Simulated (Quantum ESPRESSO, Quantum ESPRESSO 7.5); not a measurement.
# germanene, 1 layer: a series in biaxial strain

Aim: how the results for germanene, 1 layer change with biaxial strain.

Main program and level: Quantum ESPRESSO 7.5; plane-wave DFT, PBE, GBRV ultrasoft pseudopotentials.

## (1) Set-up

The cell holds 2 atoms: 2 Ge. Cell: a = 4.060 Å, b = 4.060 Å, c = 15.690 Å, α = 90.0°, β = 90.0°, γ = 120.0°. It derives from Ge. Vacuum lies along c.

Set-up: Cell and atoms are first relaxed; each strained cell is then held and the atoms relax in it. A periodic run with 15 Å of vacuum in the starting cell gives the vacuum levels, and bands follow along a path. The bands are repeated with spin-orbit coupling and fully relativistic files.

Members -2, -1, 0, 1 and 2 took the same steps and show in the table alone.

## (2) Relaxing cell and ions of the reference

What the set-up leaves free in this member is relaxed.

ref.relax.in reads:

```
&control
  prefix = 'ref.relax'
  outdir = './out'
  pseudo_dir = './pseudo'
  nstep = 80
  forc_conv_thr = 0.0004
  calculation = 'vc-relax'
  etot_conv_thr = 1e-06
/
&system
  ibrav = 0
  nat = 2
  ntyp = 1
  ecutwfc = 50
  ecutrho = 250
  occupations = 'smearing'
  smearing = 'fd'
  degauss = 0.004
/
&electrons
  conv_thr = 1e-09
  mixing_beta = 0.4
  electron_maxstep = 120
  mixing_mode = 'plain'
/
&ions
/
&cell
  cell_dofree = '2Dxy'
  press_conv_thr = 0.3
/
ATOMIC_SPECIES
  Ge  72.6300  ge_pbe_v1.4.uspp.F.UPF
CELL_PARAMETERS angstrom
  4.06000000000000 0.00000000000000 0.00000000000000
  -2.03000000000000 3.51606313936482 0.00000000000000
  0.00000000000000 0.00000000000000 15.69000000000000
ATOMIC_POSITIONS crystal
  Ge  0.666666666700 0.333333333300 0.478011472275
  Ge  0.333333333300 0.666666666700 0.521988527725
K_POINTS automatic
  12 12 1 0 0 0
```

The run is started by

```sh
OMP_NUM_THREADS=1 mpirun -n 4 pw.x -nk 4 -in ref.relax.in > ref.relax.out
```

Output:

```text
Program PWSCF v.7.5 starts
[citation notice left out]

     Parallel version (MPI & OpenMP), running on       4 processor cores
     Number of MPI processes:                 4
     Threads/MPI process:                     1

     MPI processes distributed on     1 nodes
[...]
Current dimensions of program PWSCF are:
     Max number of different atomic species (ntypx) = 10
     Max number of k-points (npk) =  40000
     Max angular momentum in pseudopotentials (lmaxx) =  4
     Message from routine setup:
     using ibrav=0 with symmetry is DISCOURAGED, use correct ibrav instead

     K-points division:     npool     =       4
     Subspace diagonalization in iterative solution of the eigenvalue problem:
     a serial algorithm will be used

     G-vector sticks info
     --------------------
     sticks:   dense  smooth     PW     G-vecs:    dense   smooth      PW
     Sum        1027     817    241               100991    72193   11315

     Using Slab Decomposition

     bravais-lattice index     =            0
     lattice parameter (alat)  =       7.6723  a.u.
     unit-cell volume          =    1511.4794 (a.u.)^3
     number of atoms/cell      =            2
     number of atomic types    =            1
     number of electrons       =        28.00
     number of Kohn-Sham states=           18
     kinetic-energy cutoff     =      50.0000  Ry
     charge density cutoff     =     250.0000  Ry
     scf convergence threshold =      1.0E-09
     mixing beta               =       0.4000
     number of iterations used =            8  plain     mixing
     energy convergence thresh.=      1.0E-06
     force convergence thresh. =      4.0E-04
     press convergence thresh. =      3.0E-01
     Exchange-correlation=  SLA  PW   PBX  PBC
                           (   1   4   3   4   0   0   0)
     nstep                     =           80

     celldm(1)=   7.672288  celldm(2)=   0.000000  celldm(3)=   0.000000
     celldm(4)=   0.000000  celldm(5)=   0.000000  celldm(6)=   0.000000

     crystal axes: (cart. coord. in units of alat)
               a(1) = (   1.000000   0.000000   0.000000 )
               a(2) = (  -0.500000   0.866025   0.000000 )
               a(3) = (   0.000000   0.000000   3.864532 )

     reciprocal axes: (cart. coord. in units 2 pi/alat)
               b(1) = (  1.000000  0.577350 -0.000000 )
               b(2) = (  0.000000  1.154701  0.000000 )
               b(3) = (  0.000000 -0.000000  0.258764 )

     PseudoPot. # 1 for Ge read from file:
     ./pseudo/ge_pbe_v1.4.uspp.F.UPF
     Pseudo is Ultrasoft + core correction, Zval = 14.0
     Generated by new atomic code, or converted to UPF format
     Using radial grid of  873 points,  6 beta functions with:
                l(1) =   0
                l(2) =   0
                l(3) =   1
                l(4) =   1
                l(5) =   2
                l(6) =   2
     Q(r) pseudized with  8 coefficients,  rinner =    1.400   1.400   1.400
                                                       1.400   1.400

     atomic species   valence    mass     pseudopotential
     Ge               14.00    72.63000     Ge( 1.00)

     12 Sym. Ops., with inversion, found

   Cartesian axes

     site n.     atom                  positions (alat units)
         1        Ge     tau(   1) = (   0.5000000   0.2886751   1.8472906  )
         2        Ge     tau(   2) = (  -0.0000000   0.5773503   2.0172414  )

     number of k points=    19  Fermi-Dirac smearing, width (Ry)=  0.0040
                       cart. coord. in units 2pi/alat
        k(    1) = (   0.0000000   0.0000000   0.0000000), wk =   0.0138889
        k(    2) = (   0.0000000   0.0962250   0.0000000), wk =   0.0833333
        k(    3) = (   0.0000000   0.1924501   0.0000000), wk =   0.0833333
        k(    4) = (   0.0000000   0.2886751   0.0000000), wk =   0.0833333
        k(    5) = (   0.0000000   0.3849002   0.0000000), wk =   0.0833333
        k(    6) = (   0.0000000   0.4811252   0.0000000), wk =   0.0833333
        k(    7) = (   0.0000000  -0.5773503   0.0000000), wk =   0.0416667
        k(    8) = (   0.0833333   0.1443376   0.0000000), wk =   0.0833333
        k(    9) = (   0.0833333   0.2405626   0.0000000), wk =   0.1666667
        k(   10) = (   0.0833333   0.3367877   0.0000000), wk =   0.1666667
[...]
k(   19) = (   0.3333333   0.5773503   0.0000000), wk =   0.0277778

     Dense  grid:   100991 G-vectors     FFT dimensions: (  40,  40, 150)

     Smooth grid:    72193 G-vectors     FFT dimensions: (  36,  36, 135)

     Estimated max dynamical RAM per process >     158.63 MB

     Estimated total dynamical RAM >     560.55 MB

     Initial potential from superposition of free atoms

     starting charge      27.9983, renormalised to      28.0000

     negative rho (up, down):  1.746E-04 0.000E+00
     Starting wfcs are   18 randomized atomic wfcs

     total cpu time spent up to now is        1.1 secs

     per-process dynamical memory:    70.3 Mb

     Self-consistent Calculation

     iteration #  1     ecut=    50.00 Ry     beta= 0.40
     Davidson diagonalization with overlap
     ethr =  1.00E-02,  avg # of iterations =  3.9

     Threshold (ethr) on eigenvalues was too large:
     Diagonalizing with lowered threshold

     Davidson diagonalization with overlap
     ethr =  1.22E-04,  avg # of iterations =  3.5

     negative rho (up, down):  2.321E-04 0.000E+00

     total cpu time spent up to now is        4.1 secs

     total energy              =    -427.23212907 Ry
     estimated scf accuracy    <       0.03747312 Ry

     iteration #  2     ecut=    50.00 Ry     beta= 0.40
[...]
negative rho (up, down):  2.947E-04 0.000E+00

[...]
total energy              =    -427.23044166 Ry
     estimated scf accuracy    <       0.00917004 Ry

     iteration #  3     ecut=    50.00 Ry     beta= 0.40
[...]
c_bands:  1 eigenvalues not converged
[...]
negative rho (up, down):  3.143E-04 0.000E+00

[...]
total energy              =    -427.23129767 Ry
     estimated scf accuracy    <       0.00032680 Ry

     iteration #  4     ecut=    50.00 Ry     beta= 0.40
[...]
negative rho (up, down):  3.251E-04 0.000E+00

[...]
total energy              =    -427.23133502 Ry
     estimated scf accuracy    <       0.00003496 Ry

     iteration #  5     ecut=    50.00 Ry     beta= 0.40
[...]
atom    1 type  1   force =     0.00000000    0.00000000    0.00158305
     atom    2 type  1   force =     0.00000000    0.00000000   -0.00158305

     Total force =     0.002239     Total SCF correction =     0.000014

     Computing stress (Cartesian axis) and pressure

     negative rho (up, down):  3.418E-04 0.000E+00
          total   stress  (Ry/bohr**3)                   (kbar)     P=       -1.36
  -0.00001248   0.00000000   0.00000000           -1.84        0.00        0.00
   0.00000000  -0.00001248   0.00000000            0.00       -1.84        0.00
   0.00000000   0.00000000  -0.00000281            0.00        0.00       -0.41

     Energy error            =      2.6E-05 Ry
     Gradient error          =      1.6E-03 Ry/Bohr
     Cell gradient error     =      1.8E+00 kbar

     number of scf cycles    =   3
     number of bfgs steps    =   2

     enthalpy           old  =    -427.2313699798 Ry
     enthalpy           new  =    -427.2313957463 Ry

     CASE: enthalpy          _new < enthalpy          _old

     new trust radius        =       0.0049306048 bohr
     new conv_thr            =            4.0E-11 Ry

     new unit-cell volume =   1507.12597 a.u.^3 (   223.33303 Ang^3 )
     density =      1.08005 g/cm^3

CELL_PARAMETERS (angstrom)
   4.054148834   0.000000000   0.000000000
  -2.027074417   3.510995881   0.000000000
   0.000000000   0.000000000  15.690000000

ATOMIC_POSITIONS (crystal)
Ge               0.6666666667        0.3333333333        0.4782943636
Ge               0.3333333333        0.6666666667        0.5217056364

[...]
NEW-OLD atomic charge density approx. for the potential
     New effective cutoffs (rho, wfc):  250.63   50.14

     negative rho (up, down):  3.411E-04 0.000E+00

     total cpu time spent up to now is       38.1 secs

     per-process dynamical memory:    76.0 Mb

[...]
!    total energy              =    -427.23142574 Ry
[...]
Total force =     0.001329     Total SCF correction =     0.000012
[...]
number of bfgs steps    =   3
[...]
new trust radius        =       0.0073959072 bohr
[...]
!    total energy              =    -427.23145472 Ry
[...]
Total force =     0.000115     Total SCF correction =     0.000004
[...]
number of bfgs steps    =   4
[...]
new trust radius        =       0.0097307605 bohr
[...]
!    total energy              =    -427.23146942 Ry
[...]
Total force =     0.001202     Total SCF correction =     0.000008
[...]
number of bfgs steps    =   5
[...]
new trust radius        =       0.0018832736 bohr
[...]
!    total energy              =    -427.23147152 Ry
[...]
Total force =     0.001229     Total SCF correction =     0.000002
[...]
number of bfgs steps    =   6
[...]
new trust radius        =       0.0020716009 bohr
[...]
!    total energy              =    -427.23147467 Ry
[...]
Total force =     0.001053     Total SCF correction =     0.000011
[...]
number of bfgs steps    =   7
[...]
new trust radius        =       0.0031074014 bohr
[...]
!    total energy              =    -427.23147872 Ry
[...]
Total force =     0.000644     Total SCF correction =     0.000015
[...]
number of bfgs steps    =   8
[...]
new trust radius        =       0.0031196215 bohr
[...]
!    total energy              =    -427.23148040 Ry
[...]
Total force =     0.000034     Total SCF correction =     0.000009
[...]
number of bfgs steps    =   9
[...]
new trust radius        =       0.0001132953 bohr
[...]
!    total energy              =    -427.23148041 Ry
[...]
Total force =     0.000012     Total SCF correction =     0.000005
[...]
Self-consistent Calculation

     iteration #  1     ecut=    50.00 Ry     beta= 0.40
     Davidson diagonalization with overlap
     ethr =  1.00E-06,  avg # of iterations = 13.8

     negative rho (up, down):  2.306E-04 0.000E+00

     total cpu time spent up to now is      128.0 secs

     total energy              =    -427.23209147 Ry
     estimated scf accuracy    <       0.03889772 Ry

[...]
iteration # 10     ecut=    50.00 Ry     beta= 0.40
[...]
negative rho (up, down):  3.406E-04 0.000E+00

[...]
End of self-consistent calculation

          k = 0.0000 0.0000 0.0000 (  9037 PWs)   bands (ev):

   -26.4030 -26.4030 -26.3496 -26.3496 -26.3353 -26.2657 -26.1710 -26.1710
   -26.1421 -26.1421 -13.1569  -5.4032  -2.3668  -2.3668  -1.4059   0.4287
     1.9739   1.9739

          k = 0.0000 0.0967 0.0000 (  8991 PWs)   bands (ev):

   -26.4064 -26.4063 -26.3515 -26.3452 -26.3308 -26.2625 -26.1792 -26.1791
   -26.1362 -26.1341 -13.0812  -5.4630  -3.2288  -2.5242  -0.5363   0.4646
     1.8749   2.2624

          k = 0.0000 0.1934 0.0000 (  8977 PWs)   bands (ev):

   -26.4132 -26.4130 -26.3576 -26.3354 -26.3214 -26.2534 -26.1933 -26.1930
   -26.1279 -26.1205 -12.8556  -5.8747  -3.9675  -2.8867   0.0734   0.5272
     2.1173   2.6510

          k = 0.0000 0.2901 0.0000 (  8935 PWs)   bands (ev):

   -26.4198 -26.4178 -26.3665 -26.3252 -26.3142 -26.2406 -26.2062 -26.2038
   -26.1233 -26.1077 -12.4868  -6.8227  -3.9968  -3.2828  -0.1327   0.4985
     2.4767   3.2991

          k = 0.0000 0.3868 0.0000 (  8937 PWs)   bands (ev):

   -26.4246 -26.4186 -26.3767 -26.3177 -26.3121 -26.2305 -26.2157 -26.2049
   -26.1231 -26.0977 -11.9940  -7.9023  -3.6743  -3.6101  -0.5410   0.2144
     2.7029   3.6869

          k = 0.0000 0.4835 0.0000 (  8921 PWs)   bands (ev):

   -26.4274 -26.4158 -26.3867 -26.3135 -26.3130 -26.2279 -26.2211 -26.1965
   -26.1259 -26.0913 -11.4444  -8.8401  -3.8204  -3.2630  -0.9631  -0.1293
     3.1677   4.2970

[...]
the Fermi energy is    -1.8842 ev

!    total energy              =    -427.23146307 Ry
     estimated scf accuracy    <          1.6E-12 Ry
     smearing contrib. (-TS)   =      -0.00015568 Ry
     internal energy E=F+TS    =    -427.23130740 Ry

     The total energy is F=E-TS. E is the sum of the following terms:
     one-electron contribution =    -999.51463749 Ry
     hartree contribution      =     515.40724074 Ry
     xc contribution           =    -116.45382131 Ry
     ewald contribution        =     173.32991066 Ry

     convergence has been achieved in  10 iterations

     negative rho (up, down):  3.406E-04 0.000E+00

     Forces acting on atoms (cartesian axes, Ry/au):

     atom    1 type  1   force =    -0.00000000   -0.00000000   -0.00000740
     atom    2 type  1   force =     0.00000000    0.00000000    0.00000740

     Total force =     0.000010     Total SCF correction =     0.000001

     Computing stress (Cartesian axis) and pressure

     negative rho (up, down):  3.406E-04 0.000E+00
          total   stress  (Ry/bohr**3)                   (kbar)     P=       -0.07
  -0.00000006  -0.00000000  -0.00000000           -0.01       -0.00       -0.00
  -0.00000000  -0.00000006  -0.00000000           -0.00       -0.01       -0.00
  -0.00000000  -0.00000000  -0.00000133           -0.00       -0.00       -0.20

[...]
=--------------------------------------------------------------
```

The job ended after 2.4 min (4 MPI ranks of Arm Neoverse V1, shared host; peak memory 0.69 GiB).

The steps of the relaxation:

```csv
step,energy less that of the first step (eV),largest force (eV/Å),volume (Å³)
1,0.0000,0.0652,223.98
2,-0.0004,0.0499,223.81
3,-0.0007,0.0407,223.62
4,-0.0011,0.0242,223.33
5,-0.0015,0.0021,222.91
6,-0.0017,0.0219,222.35
7,-0.0018,0.0223,222.24
8,-0.0018,0.0191,222.12
9,-0.0019,0.0117,221.94
10,-0.0019,0.0006,221.79
11,-0.0019,0.0002,221.80
12,-0.0017,0.0002,221.80
```

```csv
cell as run,before,after,change
a (Å),4.060,4.040,-0.5 %
b (Å),4.060,4.040,-0.5 %
```

The relaxed structure:

```cif
data_structure
_symmetry_space_group_name_H-M 'P 1'
_symmetry_Int_Tables_number 1
_cell_length_a 4.0402
_cell_length_b 4.0402
_cell_length_c 15.6900
_cell_angle_alpha 90.000
_cell_angle_beta 90.000
_cell_angle_gamma 120.000
_cell_volume 221.80
loop_
_atom_site_label
_atom_site_type_symbol
_atom_site_fract_x
_atom_site_fract_y
_atom_site_fract_z
_atom_site_occupancy
Ge1 Ge 0.66667 0.33333 0.47836 1
Ge2 Ge 0.33333 0.66667 0.52164 1
```

 The last row is no step: it is a fresh SCF in the final cell with a new plane-wave basis, +0 meV from the row before.

Read from the output:

| Quantity | Value |
| --- | --- |
| free energy | -5812.7802 eV |
| energy at zero smearing | -5812.7791 eV |
| Fermi energy | -1.884 eV |

(Continued in part 2 of 6.)

[Logs are printed without paths, hosts, clocks, repeated set-up lines and the standing remarks that a program may print on its own settings, such as how far it seeks lower states.]

[Hosts, paths, dates, database ids (printed as entryN), source tags and the programs' standing remarks are cut or masked in the printed files.]

[Maps of the electrostatic potential energy from the unnamed code leave out the sawtooth potential of an applied field or a dipole correction, so their vacuum need not be flat; planar profiles and work functions include it.]
